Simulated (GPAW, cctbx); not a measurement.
# Bonding in ScW as X-rays see it

Aim: compute the bonding part of the density of ScW, find which reflections carry it, and see how it biases an ordinary refinement.

The cell comes from substitution in a known structure type and wasn't matched to any measured phase. All numbers below are calculated.

**1. Find the equilibrium geometry**

The density hangs on the geometry, so cell and atoms are relaxed first, with the symmetry held. The cutoff is set higher than for the density because stress converges slowly with plane waves.

Settings: GPAW 26.7.0, PBE, 570 eV, 6×4×6 k-points (along the axes of the calculation cell), Fermi–Dirac width 0.1 eV, BFGS to 0.03 eV/Å.

```text
cell
1.0
     3.680000000    0.000000000    0.000000000
     0.000000000    0.000000000   -4.360000000
    -1.840000000    5.230500000    0.000000000
W Sc
2 2
Direct
0.589900000 0.250000000 0.179800000
0.410100000 0.750000000 0.820200000
0.860900000 0.250000000 0.721800000
0.139100000 0.750000000 0.278200000
```

```console
$ OMP_NUM_THREADS=1 mpirun -n 4 gpaw python run.py > gpaw.log
```

```text
BFGS:    0      -29.497514        3.018430
BFGS:    1      -29.790374        2.698183
BFGS:    2      -30.348865        0.854750
BFGS:    3      -30.381154        0.899059
...
BFGS:   23      -31.232348        0.131651
BFGS:   24      -31.234516        0.049546
BFGS:   25      -31.234916        0.016390
cell  2.8147 4.6264 5.9610  90.00 103.66 90.00
volume 75.430 A^3, largest force 0.015 eV/A, largest stress 0.08 GPa
```

The cell moved far, while the k-mesh and basis were chosen for the start, so the final shape may be somewhat biased.

After 25 steps the volume has changed by -10.1 % and the energy by -1.737 eV; the largest stress left is 0.08 GPa. It took 19 min on 4 cores of AMD EPYC 7R13 Processor (Zen 3) (shared host), peak memory 1.3 GiB.

Relaxed structure: Cmcm (no. 63), a = 2.8147 Å, b = 11.5850 Å, c = 4.6264 Å, α = 90.00°, β = 90.00°, γ = 90.00°.

```csv
atom,mult.,x,y,z
W1,4,0,0.5612,3/4
Sc1,4,0,0.8242,3/4
```

**2. The all-electron density**

X-rays see the whole electron density, so the PAW density is rebuilt with its core regions. Subtracting spherical free atoms from the same code cancels the cores and leaves the deformation density Δρ, the part due to bonding.

Settings: PBE, 450 eV, 8×5×8 k-points (along the axes of the calculation cell), Fermi–Dirac width 0.1 eV; primitive cell of 4 atoms.

```console
$ OMP_NUM_THREADS=1 mpirun -n 4 gpaw python run.py > gpaw.log
```

```text
|iter:   1|       0s |  -31.675246 | +0.39 |       |
|iter:   2|       2s |  -31.562439 | -1.02 | -1.29 |
|iter:   3|       4s |  -31.497120 | -0.84 | -1.32 |
...
|iter:   9|      17s |  -31.087798c| -5.67 | -3.80 |
|iter:  10|      19s |  -31.087797c| -6.71 | -4.42c|
|iter:  11|      21s |  -31.087796c| -7.67c| -5.00c|
```

```text
gpts.py:43: UserWarning: Initial realspace grid (14,24,30) inconsistent with symmetries.
gpts.py:43: UserWarning: Initial realspace grid (14,24,30) inconsistent with symmetries.
gpts.py:43: UserWarning: Initial realspace grid (14,24,30) inconsistent with symmetries.
gpts.py:43: UserWarning: Initial realspace grid (14,24,30) inconsistent with symmetries.
gpts.py:70: UserWarning: Using symmetrized grid: (30,24,30).
gpts.py:70: UserWarning: Using symmetrized grid: (30,24,30).
gpts.py:70: UserWarning: Using symmetrized grid: (30,24,30).
gpts.py:70: UserWarning: Using symmetrized grid: (30,24,30).
grid (60, 48, 60)  electrons 190.000  moved by bonding 0.980 e
deformation density beyond 0.5 A of the nuclei: max 0.144, min -0.159 e/A^3
atom        x       y       z   Voronoi charge  moment
W 1    0.5611  0.2500  0.1223     -0.025       0.00
W 2    0.4389  0.7500  0.8777     -0.025       0.00
Sc3    0.8242  0.2500  0.6484      0.025       0.00
Sc4    0.1758  0.7500  0.3516      0.025       0.00
mean inner potential of superposed free atoms 26.826 V
total magnetic moment 0.000 muB
```

Deformation density in a plane through the shortest contact of the W atom at the origin, in 0.01 e/Å³ (clipped at ±99); x from -1.6 to 4.3 Å, y from 2.4 down to -2.4 Å:

```text
  .   .   .   5   4   5   2  -1  -3  -2   0   0  -2  -2   .   .
 -6   .  -1  -2   3   5   3   0  -1   1   3   2   0  -2   0   1
 -2   6   5   4   6   5   4   3   3   4   5   4   2   0  -2  -3
  4   6   8   8   6   4   4   5   5   4   5   3   0   0   1   1
  5   6   4   5   6  -3   1   6   5   1   5   6  -4  -1   3   3
  5   3  -2  -2   .  -6   5   7   5  -2   0   .   3   4   5   5
  5   4   6   .   .   .   7   7   7   7   .   .   .   6   4   5
  5   5   4   3   .   0  -2   5   7   5  -6   .  -2  -2   3   5
  3   3  -1  -4   6   5   1   5   6   1  -3   6   5   4   6   5
  1   1   0   0   3   5   4   5   5   4   4   6   8   8   6   4
 -3  -2   0   2   4   5   4   3   3   4   5   6   4   5   6  -2
  1   0  -2   0   2   3   1  -1   0   3   5   3  -2  -1   .  -6
  .   .  -2  -2   0   0  -2  -3  -1   2   5   4   5   .   .   .
```

Atoms in or within 0.15 Å of the plane: W (4.0, -2.4), W (0.0, 0.0), W (2.7, 0.0), W (-1.2, 2.4) Å. Dots mark points within about 0.45 Å of a nucleus; large values next to them are atomic features.

Hardly any net charge crosses the Voronoi midplanes, which need not mean no transfer: free-atom tails already reach into the neighbours' cells. Along the shortest contact from the W atom at the map's origin, W–W at 2.71 Å, Δρ is +0.08 e/Å³ at the midpoint and highest, +0.08, 0.64 Å from W (points within 0.5 Å of a nucleus left out): little piles up between the atoms, as is usual in a metallic crystal, which this run finds. At the midpoints of other shortest contacts it is -0.03 (Sc–Sc, 2.81 Å) and +0.02 (W–Sc, 3.02 Å) e/Å³. Point values carry grid noise of about 0.01 e/Å³. The run needed 11 iterations, 36 s.

**3. From the density to structure factors**

The Fourier components of Δρ, added to those of the free atoms, give the static X-ray structure factors; the Mott–Bethe relation turns them into the Fourier components V of the potential that fast electrons feel.

```text
static structure factors of the conventional cell: F in electrons, V (Mott-Bethe) in volts
   h  k  l      d  |F| table  |F| free   |F| DFT   change   |V| free  |V| DFT  change %
   0  2  0  5.7925   158.497   158.312   158.356    0.044     4.552    4.508     -1.0
   0  2  1  3.6149   131.619   131.543   131.473   -0.070     2.666    2.694      1.0
   0  4  0  2.8963     9.752     9.727    10.061    0.334     1.172    1.087     -7.3
   1  1  0  2.7351   208.210   208.084   208.090    0.007     6.494    6.493     -0.0
   0  4  1  2.4549   306.292   305.888   305.016   -0.873    12.877   13.037      1.2
   1  1  1  2.3544   145.177   144.949   144.487   -0.461     6.911    6.989      1.1
   0  0  2  2.3132   304.049   303.593   302.526   -1.067    12.422   12.595      1.4
   1  3  0  2.2746   156.623   156.368   156.107   -0.260     7.324    7.365      0.6
   0  2  2  2.1482   139.217   138.980   138.710   -0.270     3.337    3.375      1.1
   1  3  1  2.0412   207.376   206.977   206.389   -0.588     6.222    6.296      1.2
   0  6  0  1.9308   105.670   105.401   105.127   -0.273     1.575    1.606      2.0
   0  4  2  1.8075     7.353     7.360     7.375    0.015     0.691    0.690     -0.2
   1  5  0  1.7889   115.702   115.507   115.400   -0.107     4.562    4.573      0.2
   0  6  1  1.7819   151.448   151.086   150.975   -0.110     3.885    3.895      0.3
```

The largest X-ray change is -1.07 e on 002, 0.4 % of |F|. For electrons V goes as (Z − F)/g², so a change of F counts against Z − F, which is small at low angle and wherever the atoms' terms cancel: |V| of 040 moves by -7.3 % (1.17 to 1.09 V) against +3.4 % in |F|. The tabulated Hartree–Fock atoms differ from the free DFT atoms by up to 0.46 e, so the choice of reference atom matters too.

**4. Convergence**

Cutoff and k-mesh: one is changed at a time, to find what the result needs.

| run | ΔF 002 (e) | ΔF 041 (e) | ΔF 131 (e) | q(W) (e) | moved (e) | time |
| --- | --- | --- | --- | --- | --- | --- |
| 450 eV 8×5×8 | -1.067 | -0.873 | -0.588 | -0.025 | 0.980 | 36 s |
| 250 eV 8×5×8 | -1.095 | -0.902 | -0.594 | -0.020 | 0.983 | 21 s |
| 350 eV 8×5×8 | -1.072 | -0.880 | -0.586 | -0.020 | 0.977 | 27 s |
| 750 eV 8×5×8 | -1.070 | -0.877 | -0.587 | -0.021 | 0.995 | 68 s |
| 450 eV 3×2×3 | -0.969 | -0.931 | -0.507 | -0.011 | 0.876 | 13 s |
| 450 eV 5×3×5 | -1.020 | -0.814 | -0.618 | -0.025 | 0.979 | 17 s |

Within 0.02 e of the base on all three: 350 eV 8×5×8 and 750 eV 8×5×8. The largest error, 0.098 e, comes with 450 eV 3×2×3. The moved charge is off by up to 11 % among these runs. Times are from shared hosts.

**5. Refining ordinary atoms against data with bonding**

Routine crystallography fits spherical atoms. To see the bias, intensities are simulated from tabulated atoms plus the DFT change ΔF, so that bonding alone can misfit (4856 reflections of the full sphere, merged to the counts below, to 0.4 Å, 1.5 % proportional noise plus counting noise, assumed isotropic U as listed, Δρ smeared by the mean U) and refined with cctbx over different ranges.

```csv
range,data,R1,GooF,U W1 (true 0.0057),U Sc1 (true 0.0091),largest shift (Å),"Δρ max, min (e/Å³)"
all data,724,0.0045,0.93,0.0057,0.0091,0.0003,"0.82, -0.73"
"low resolution, d > 0.84",92,0.0035,0.94,0.0056,0.0090,0.0007,"0.23, -0.23"
"high order, d < 0.75",600,0.0049,0.91,0.0057,0.0091,0.0003,"0.63, -0.60"
"occupancies free, d > 0.7",152,0.0035,0.93,0.0057,0.0091,0.0003,"0.41, -0.28"
```

With all data GooF is 0.93, so at this noise the bonding hardly shows; the top residual peak lies 1.41 Å from W and 1.41 Å from W, between them. No U is off by more than 3 s.u. at low resolution. With W1 held at 1 and the scale free, the other occupancies refine to Sc1 1.003(0.003), within three s.u. of full.

**6. Answer**

Bonding moves 0.98 e in the primitive cell of ScW and changes the structure factors of the conventional cell in the table above by at most 1.07 e (002, 0.4 %), and among reflections above 2 % of the strongest by up to 3.4 % (040). The shortest bond, W–W, has Δρ = +0.08 e/Å³ at its midpoint, with no localised bond charge. Within 0.02 e of the base on all three: 350 eV 8×5×8 and 750 eV 8×5×8. The largest error, 0.098 e, comes with 450 eV 3×2×3. The moved charge is off by up to 11 % among these runs. With all data GooF is 0.93, so at this noise the bonding hardly shows. Limits: static density, frozen cores, no spin–orbit coupling.

[Outputs are excerpts: Python notices, other lines and further rows are left out; steps that failed or that the build refused (PBEsol, TPSS) are not shown.]

[Logs are printed without paths, hosts, clocks, repeated set-up lines and the standing remarks that a program may print on its own settings, such as how far it seeks lower states.]
